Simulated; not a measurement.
# One crystal, many levels of theory: Y2CF2 (MXene monolayer)

Which level of theory is worth its cost for the gap of Y2CF2 (MXene monolayer)?

Calculated with an electronic-structure code; density functionals, hybrids and G0W0, plane waves, PAW.

## 1. The starting structure

The cell holds 5 atoms: 1 C, 2 Y and 2 F. Its edges and angles: a = 3.555 Å, b = 3.555 Å, c = 33.400 Å, α = 90.0°, β = 90.0°, γ = 120.0°. It derives from C1F2Y2. Vacuum lies along c.

The structure was relaxed with PBE-D3(BJ). The runs that relaxed it are not among those shown. The default PAW set here is soft_2. Its files were made with PBE. The Coulomb interaction is cut off across the vacuum.

## 2. PBE on the 6×6×1 mesh

The cheap functional maps the bands first; the places of the edges decide which points the dearer methods must see.

This step: DFT, PBE, plane waves, PAW.

File input.yaml:

```yaml
crystal:
  lattice:
    - [3.5545917742, 0.0, 0.0]
    - [-1.7772958871, 3.0783667766, 0.0]
    - [0.0, 0.0, 33.4]
  atoms:
    - { symbol: C, position: [0.0, 0.0, 0.5] }
    - { symbol: "Y", position: [0.3333333333, 0.6666666667, 0.5410538645] }
    - { symbol: "Y", position: [0.6666666667, 0.3333333333, 0.4589461355] }
    - { symbol: F, position: [0.6666666667, 0.3333333333, 0.5762566794] }
    - { symbol: F, position: [0.3333333333, 0.6666666667, 0.4237433206] }
  periodic: [true, true, false]
kpoints:
  mp_grid: { grid: [6, 6, 1] }
  band_path:
    path:
      - [0, 0, 0]
      - [0.5, 0, 0]
      - [0.3333333333333, 0.3333333333333, 0]
      - [0, 0, 0]
    npoints: 10
hamiltonian:
  xc: pbe
scf:
  occupations: { method: fermi_dirac, width: 0.02 }
  n_extra_bands: 5
output:
  eigenvalues: true
  forces: true
  stress: true
  write_density: true
  write_potential: true
  elf: true
  volumetric_format: npy
```

Run with:

```console
$ dft run input.yaml --threads 4 --pin off --max-ram 17510MiB --backend cpu --events-out ev --progress --plain --runs-dir out
```

Numbers of over 12 decimals in the logs are rounded to 6 here.

What it wrote:

```text
scf.n_extra_bands = 5 over 20 filled bands (N_el = 40.0): the run solves 25 bands
Engine: dft, aarch64-unknown-linux-gnu
Pseudopotentials: kind: paw
Pseudopotential: C, paw, valence charge 4, recommended cutoff 420 eV (normal), C.paw
Pseudopotential: Y, paw, valence charge 11, recommended cutoff 420 eV (normal), Y.paw
Pseudopotential: F, paw, valence charge 7, recommended cutoff 420 eV (normal), F.paw
Functional definition: PBE
  parameter kappa = 0.804
  parameter beta = 0.066725
  exchange = pbe_x(kappa = kappa, mu = beta*pi^2/3)
  correlation = pbe_c(beta = beta)
Crystal: 5 atoms, lattice volume = 365.474 Å³
Basis set: ecut = 420 eV, 7053 PW (Γ), exchange–correlation on 48×48×450 points (8 copies of the dense FFT grid, shifted against one another)
Bands: 25, of which v1, the nominal top of the filled ones, is band 20 counted from 1 (19 counted from 0)
Symmetry: 12 space group operations
Space group: P-3m1 (ITA 164), of the structure as read, at distance tolerance 7.1e-5 Å
k-points: 7 of 36
Non-local potential: C, projectors of the file, l = 0: 2, l = 1: 2, l = 2: 1
Non-local potential: Y, projectors of the file, l = 0: 3, l = 1: 2, l = 2: 2, l = 3: 1
Non-local potential: F, projectors of the file, l = 0: 2, l = 1: 2, l = 2: 1
PAW form: soft (Blöchl's): semilocal exchange-correlation on the pseudo side does not see the compensation charge
PAW one-centre angular grid: C, 110 points (default); XC on 64 Gauss nodes
PAW one-centre angular grid: Y, 590 points (default); XC on 64 Gauss nodes
PAW one-centre angular grid: F, 110 points (default); XC on 64 Gauss nodes
Initial density: superposition of atomic densities (neutral atoms: chi_scale 0, normalization atom), corrected by the library's trained network
Initial wavefunctions: pseudopotential atomic-orbital guess
Functional: x = pbe(κ = 0.804, μ = 0.219515), c = pbe(β = 0.066725)
SCF iter   1: F=—  HF=-9571.437868 eV  |F-HF|=—  |Δ(HF+E_count)|=         —  Δρ=2.20e-3  dr2=1.70e-2  ethr=1.77e-3  ⟨swp⟩=10.3  Hψ=1192  notcnv=0
preconditioner: auto → Resta (q_TF=auto, 1.887 Å⁻¹)  ε∞=1.6  [insulator: Δε(μ)=1.071 eV  Ē_g=14.664 eV  σ=0.020 eV  W_gap=1.00  n_scr=20 (ndim 8)  ℏωp=11.0 eV  f_vac=0.768  D(μ)=0.00/eV (n_scr^D=0)  ε∞_Penn≈1.6  vacuum switching on, ρ_ref=1.6e-2 e/Å³]
SCF iter   2: F=—  HF=-9571.434383 eV  |F-HF|=—  |Δ(HF+E_count)|=   3.48e-3  Δρ=1.11e-3  dr2=5.01e-3  ethr=4.24e-5  ⟨swp⟩=4.7  Hψ=448  notcnv=0  defer=6
SCF iter   3: F=—  HF=-9571.434005 eV  |F-HF|=—  |Δ(HF+E_count)|=   3.77e-4  Δρ=7.07e-4  dr2=2.30e-3  ethr=1.25e-5  ⟨swp⟩=2.1  Hψ=267  notcnv=0  defer=6
SCF iter   4: F=—  HF=-9571.433624 eV  |F-HF|=—  |Δ(HF+E_count)|=   3.81e-4  Δρ=1.26e-4  dr2=4.27e-5  ethr=5.76e-6  ⟨swp⟩=3.0  Hψ=337  notcnv=0  defer=6
SCF iter   5: F=—  HF=-9571.433515 eV  |F-HF|=—  |Δ(HF+E_count)|=   1.09e-4  Δρ=6.85e-5  dr2=1.23e-5  ethr=1.07e-7  ⟨swp⟩=2.9  Hψ=365  notcnv=0  defer=6
SCF iter   6: F=—  HF=-9571.433518 eV  |F-HF|=—  |Δ(HF+E_count)|=   2.92e-6  Δρ=2.39e-5  dr2=1.14e-6  ethr=3.07e-8  ⟨swp⟩=3.6  Hψ=387  notcnv=0  defer=6
SCF iter   7: F=—  HF=-9571.433520 eV  |F-HF|=—  |Δ(HF+E_count)|=   1.75e-6  Δρ=5.25e-6  dr2=1.06e-7  ethr=2.86e-9  ⟨swp⟩=3.0  Hψ=354  notcnv=0  defer=6
SCF iter   8: F=-9571.433520 eV  HF=-9571.433520 eV  |F-HF|=2.36e-8  |Δ(HF+E_count)|=   6.82e-8  Δρ=3.53e-6  dr2=3.74e-8  ethr=2.50e-10  ⟨swp⟩=22.0  Hψ=1871  notcnv=0
SCF 1 converged in 8 iterations: F = -9571.433520 eV  dr2 = 3.74e-8
[...]
NSCF: frozen V_eff on 31 k-points
WARN: The output density's exchange-correlation potential varies sharply where the density is thin. Do not read a vacuum level from v_tot or v_xc, or from such a field of the output density. On a cell that repeats whose density bears no net charge and no dipole along the vacuum's axis use v_es (v_loc + v_h of the components); under efield.dipole_correction with no amplitude use v_es + v_field, which holds any externa [...]
SCF converged after 8 iterations
Free energy (F): -9571.433520 eV
Harris-Foulkes:  -9571.433520 eV  (|F-HF|=2.36e-8)
Internal energy: -9571.433520 eV  (E = F + TS)
E sigma→0 (E₀):  -9571.433520 eV
Fermi energy:    -3.726457 eV
--- Per-component energies (eV) ---
  E_band       = -781.455573
  E_kinetic    = 1114.407348
  E_local      = -84269.656698  (includes V_loc(G=0)·N_el)
  E_nonlocal   = 272.406781
  E_hartree    = 41506.154999
  E_xc         = -557.741527
  E_vxc        = -666.693042  (∫ρ·V_xc dr)
  E_paw        = -6150.191831  (= ΣΔE_a)
  E_vpaw       = -244.234588  (= ΣTr[D̂ρ^β])
  E_aug_tail   = 0.004140  (compensation charges beyond the density's cutoff)
  E_ewald      = 38513.183269
  E_smearing   = -0.000000  (= −TS)
  E_closure    = -0.000000  (closes the sum)
  Σ components = -9571.433520   (vs F -9571.433520, Δ=0.00e0)
--- Forces (eV/Å), atoms counted from 1 ---
  atom   1  C      0.00000000    -0.00000000     0.00000000
  atom   2  Y      0.00000000    -0.00000000     0.03271082
  atom   3  Y      0.00000000     0.00000000    -0.03271082
  atom   4  F     -0.00000000    -0.00000000     0.02861566
  atom   5  F     -0.00000000     0.00000000    -0.02861566
  max |Σ_I F_I| component: 9.25e-18 eV/Å
--- 2D stress c σ (N/m, compression-positive) ---
        1.191875       0.000000       0.000000
       -0.000000       1.191875       0.000000
        0.000000       0.000000       0.000000
  P = ½ c Tr σ = 1.1919 N/m
--- Band table (eV; the first three rows and the last of 7) ---
  k-point 0: bands = [... 16 lower, -9.8753, -5.7819, -4.2782, -4.2782, -1.4489 (-1.4489°), -1.2826, -1.1060, -1.1060, ... 1 higher]
  k-point 1: bands = [... 16 lower, -9.7822, -5.4891, -4.9437, -4.3607, -1.8944, -1.1502 (-1.1502°), -0.8653, -0.6843, ... 1 higher]
  k-point 2: bands = [... 16 lower, -9.8803, -5.6837, -5.0486, -4.4366, -2.8112, -0.4437, 0.1353 (0.1354°), 0.2582, ... 1 higher]
  k-point 6: bands = [... 16 lower, -9.8062, -5.5146, -5.5146, -4.9005, -1.2727, -0.2888, -0.2888, 0.3844, ... 1 higher]
  ° read free of the cell's end (the report's vacuum.weakly_bound_levels)
```

Wall time 3.4 s (4 threads of Arm Neoverse V1, shared host); peak memory 0.65 GiB.

This step gave:

```yaml
filled_bands: 20
gap: 1.111 eV
valence_top_at: Γ
conduction_bottom_at: M
least_direct_gap: 1.277 eV
cell_height: 33.4 Å
thickness_between_outer_atoms: 5.094 Å
ionisation_potential_top_face: 4.278 eV
electron_affinity_top_face: 3.168 eV
```

The gap is indirect, with the least direct gap 0.17 eV higher.

## 3. PBE+SOC on the 6×6×1 mesh

Spin-orbit coupling can split or shift the edges; a non-collinear run measures by how much.

This step: DFT, PBE with spin-orbit coupling, plane waves, PAW.

input.yaml, the sections that differ from step 2:

```yaml
kpoints:
  mp_grid: { grid: [6, 6, 1] }
  band_path:
    path: [[0.0, 0.0, 0.0], [0.5, 0.0, 0.0], [0.3333333333, 0.3333333333, 0.0]]
    npoints: 1
scf:
  occupations: { method: fermi_dirac, width: 0.02 }
  n_extra_bands: 10
magnetization:
  noncollinear: true
  spin_orbit: true
output:
  eigenvalues: true
  forces: true
  stress: true
# crystal, hamiltonian: as in step 2
```

What it wrote:

```text
[...]
non-collinear run that drives no moment, with spin-orbit: no starting moment large enough to seed its density (crystal.atoms[].spin), no starting occupations that ask for one, no magnetisation constraint and no magnetic field, so the semilocal B_xc is pinned to zero
Crystal: 5 atoms, lattice volume = 365.474 Å³
Basis set: ecut = 420 eV, 7053 PW (Γ), exchange–correlation on 48×48×450 points (8 copies of the dense FFT grid, shifted against one another)
Bands: 50, of which v1, the nominal top of the filled ones, is band 40 counted from 1 (39 counted from 0)
Symmetry: 12 space group operations + 12 with time reversal
[...]
k-points: 7 of 36
Projection manifold: j_resolved (fully-relativistic pseudo-atomic orbitals)
[...]
atom   3  Y      0.00000000     0.00000000    -0.03152139
  atom   4  F      0.00000000    -0.00000000     0.02884826
  atom   5  F     -0.00000000     0.00000000    -0.02884826
  max |Σ_I F_I| component: 6.94e-18 eV/Å
--- 2D stress c σ (N/m, compression-positive) ---
        1.189348       0.000000       0.000000
       -0.000000       1.189348       0.000000
        0.000000       0.000000       0.000000
  P = ½ c Tr σ = 1.1893 N/m
--- Band table (eV; the first three rows and the last of 7) ---
  k-point 0: bands = [... 36 lower, -4.2804, -4.2804, -4.2738, -4.2738, -1.4489 (-1.4489°), -1.4489 (-1.4489°), -1.2825, -1.2825, ... 6 higher]
  k-point 1: bands = [... 36 lower, -4.9426, -4.9426, -4.3595, -4.3595, -1.8932, -1.8932, -1.1509 (-1.1509°), -1.1509 (-1.1509°), ... 6 higher]
  k-point 2: bands = [... 36 lower, -5.0477, -5.0477, -4.4344, -4.4344, -2.8099, -2.8099, -0.4443, -0.4443, ... 6 higher]
  k-point 6: bands = [... 36 lower, -5.4949, -5.4949, -4.8983, -4.8983, -1.2717, -1.2717, -0.2990, -0.2990, ... 6 higher]
  ° read free of the cell's end (the report's vacuum.weakly_bound_levels)
[key lines of the parts left out:]
SCF converged after 9 iterations
Magnetization: |M| = 0.0000 μB,  M = (+0.0000, +0.0000, +0.0000) μB
Free energy (F): -9572.887907 eV
Fermi energy:    -3.725096 eV
```

Run time: 13 s. Hardware: 4 threads; peak memory 1.4 GiB; 51 s of CPU time.

This step gave:

- gap: 1.108 eV
- valence top at: Γ
- conduction bottom at: M
- least direct gap: 1.275 eV
- cell height: 33.4 Å
- thickness between outer atoms: 5.094 Å
- ionisation potential (top face): 4.274 eV
- electron affinity (top face): 3.166 eV

The gap is that of PBE.

## 4. HSE06 on the 6×6×1 mesh

The screened hybrid is the usual rung above semilocal functionals: a quarter of exact exchange, cut off beyond a few ångström.

This step: DFT, HSE06, plane waves, PAW.

Edit input.yaml of step 3 so:

```diff
@@ -18,12 +18,7 @@
 hamiltonian:
-  xc: pbe
+  xc: hse06
 scf:
-  occupations: { method: fermi_dirac, width: 0.02 }
-  n_extra_bands: 10
-magnetization:
-  noncollinear: true
-  spin_orbit: true
+  occupations: { method: fixed }
+  n_extra_bands: 5
 output:
   eigenvalues: true
-  forces: true
-  stress: true
```

What it wrote:

```text
[...]
davidson cushion auto → on  (no smearing: the cushion is to keep the highest requested band from converging to the state above it; pin scf.eigensolver.cushion to override)
Crystal: 5 atoms, lattice volume = 365.474 Å³
Basis set: ecut = 420 eV, 7053 PW (Γ)
Bands: 25, of which v1, the nominal top of the filled ones, is band 20 counted from 1 (19 counted from 0)
Symmetry: 12 space group operations
[...]
k-points: 7 of 36
[...]
k-point 0: bands = [... 16 lower, -11.4120, -6.3565, -4.6427, -4.6427, -1.0844, -0.9241, -0.4584, -0.4504, ... 1 higher]
  k-point 1: bands = [... 16 lower, -11.3173, -6.0480, -5.3738, -4.7330, -1.3477, -0.7287, -0.4945, -0.0972, ... 1 higher]
  k-point 2: bands = [... 16 lower, -11.4472, -6.2571, -5.5758, -4.8315, -2.3529, 0.1052, 0.6327, 0.8723, ... 1 higher]
  k-point 6: bands = [... 16 lower, -11.3773, -6.0721, -6.0721, -5.4004, -0.6669, 0.4070, 0.4070, 1.1122, ... 1 higher]
  the weakly bound empty levels are not read free of the cell's end (exact_exchange)
[key lines of the parts left out:]
Free energy (F): -9576.275552 eV
Fermi energy:    -4.642673 eV
```

The job ended after 74 s (4 threads; peak memory 5.3 GiB; 4.6 min of CPU time).

Numbers from this step:

| Item | Value |
| --- | --- |
| gap | 1.896 eV |
| valence top at | Γ |
| conduction bottom at | M |
| least direct gap | 2.106 eV |
| ionisation potential (top face) | 4.643 eV |
| electron affinity (top face) | 2.746 eV |

The gap stands +0.79 eV against PBE.

## 5. G0W0@PBE, 6×6×1 mesh, 293 empty bands, screening to 50 eV

G0W0 replaces the xc potential by the self-energy, built once from these orbitals. Only a window of levels is corrected, while the sums run over the empty bands that the input names.

This step: G0W0 on PBE, plane waves, PAW.

Edit input.yaml of step 4 so:

```diff
@@ -14,11 +14,12 @@
   mp_grid: { grid: [6, 6, 1] }
-  band_path:
-    path: [[0.0, 0.0, 0.0], [0.5, 0.0, 0.0], [0.3333333333, 0.3333333333, 0.0]]
-    npoints: 1
 hamiltonian:
-  xc: hse06
+  xc: pbe
 scf:
   occupations: { method: fixed }
-  n_extra_bands: 5
-output:
-  eigenvalues: true
+  convergence: { dr2_threshold: 1.0e-10 }
+gw:
+  n_empty_bands: 293
+  ecut_chi: 50.0
+  qp_bands: [v2, c2]
+  qp_kpoints: band_edges
+  screening: { model: contour_deformation }
```

What it wrote:

```text
[...]
Crystal: 5 atoms, lattice volume = 365.474 Å³
Basis set: ecut = 420 eV, 7053 PW (Γ)
Bands: 25, of which v1, the nominal top of the filled ones, is band 20 counted from 1 (19 counted from 0)
Symmetry: 12 space group operations
[...]
k-points: 7 of 36
[...]
1    22     -1.1492    -5.1762    -3.3258    -9.1057  0.7557    -0.5173    -0.5456  root
[...]
6    19     -5.5144   -16.9221     2.4701   -14.1913  0.6591    -5.7808    -5.7751  root
     6    20     -4.9003   -16.7489     2.2420   -14.2571  0.6843    -5.1546    -5.1501  root
     6    21     -1.2726    -8.5919    -4.5121   -13.9268  0.6932    -0.3667    -0.4499  root
     6    22     -0.2886    -8.7291    -4.7345   -14.4152  0.6620     0.6763     0.6629  root
[key lines of the parts left out:]
SCF converged after 11 iterations
Free energy (F): -9571.433759 eV
Fermi energy:    -4.278027 eV
```

Run time: 73 s. Hardware: 4 threads; peak memory 1.9 GiB; 4.7 min of CPU time.

This step gave:

```
bands summed                                 : 313
plane waves in the screening matrix          : 279
G0W0 gap on the mesh                         : 1.961 eV
k of the valence top                         : 0, 0, 0
k of the conduction bottom                   : 0, -0.5, 0
starting gap on the mesh                     : 1.111 eV
least direct G0W0 gap on the computed points : 2.144 eV
```

The gap on the mesh goes from 1.11 eV to 1.96 eV, a correction of +0.85 eV. Between the two edge states, bare exchange in place of the xc potential would open the gap by 6.43 eV, and correlation takes back 5.58 eV.

## 6. The ladder

Times are wall times on 4 threads of Arm Neoverse V1, shared host, good to a factor of about two. G0W0 rows are gaps on the mesh, lowered by the amount that the mesh misses the start's edges, a rough step that assumes the same correction there, and left as they are where G0W0 moved an edge. Each GW time includes its own self-consistent start, and the row with a band path holds that path's cost.

```csv
level,mesh,"empty bands, cutoff",gap (eV),least direct gap (eV),time
PBE,6×6×1,-,1.11,1.28,3.4 s
PBE+SOC,6×6×1,-,1.11,1.28,13 s
HSE06,6×6×1,-,1.90,2.11,74 s
G0W0@PBE,6×6×1,"293, 50 eV",1.96,-,73 s
```

## 7. Outcome

```yaml
pbe: 1.11 eV
pbe_soc: 1.11 eV
hse06: 1.90 eV
g0w0_pbe: 1.96 eV (313 bands)
how_g0w0_is_read: gap on the mesh, lowered by the amount that the mesh misses the start's edges, a rough step that assumes the same correction there
known_limits: not at the basis limit; coarse mesh for a sheet; no spin-orbit coupling
```

In words: The lowest rung within 0.25 eV of G0W0@PBE is HSE06 (1.90 eV). Of the functionals, HSE06 lies nearest G0W0@PBE (−0.06 eV). Spin-orbit coupling changes the PBE gap by −0.003 eV; only rows marked SOC hold it. Bands and cutoff are finite, so the gap is not at the basis limit. The miss can reach some tenths of an eV and take either sign; the mesh is an error of its own. The mesh in the plane is coarse for a sheet; gap and any exciton binding can still move on denser ones.

[Paths, hosts, dates, memory and timing lines, banners, echoed tables and standing remarks are left out of the program output.]

[Logs are printed without paths, hosts, clocks, repeated set-up lines and the standing remarks that a program may print on its own settings, such as how far it seeks lower states.]

[Runs of the session that timed out or met a known fault of the program may be left out.]

[Cells called generated may have been cut or substituted from an entry of the Crystallography Open Database or the Materials Project.]

[Hosts, paths, dates, database ids (printed as entryN), source tags and the programs' standing remarks are cut or masked in the printed files.]
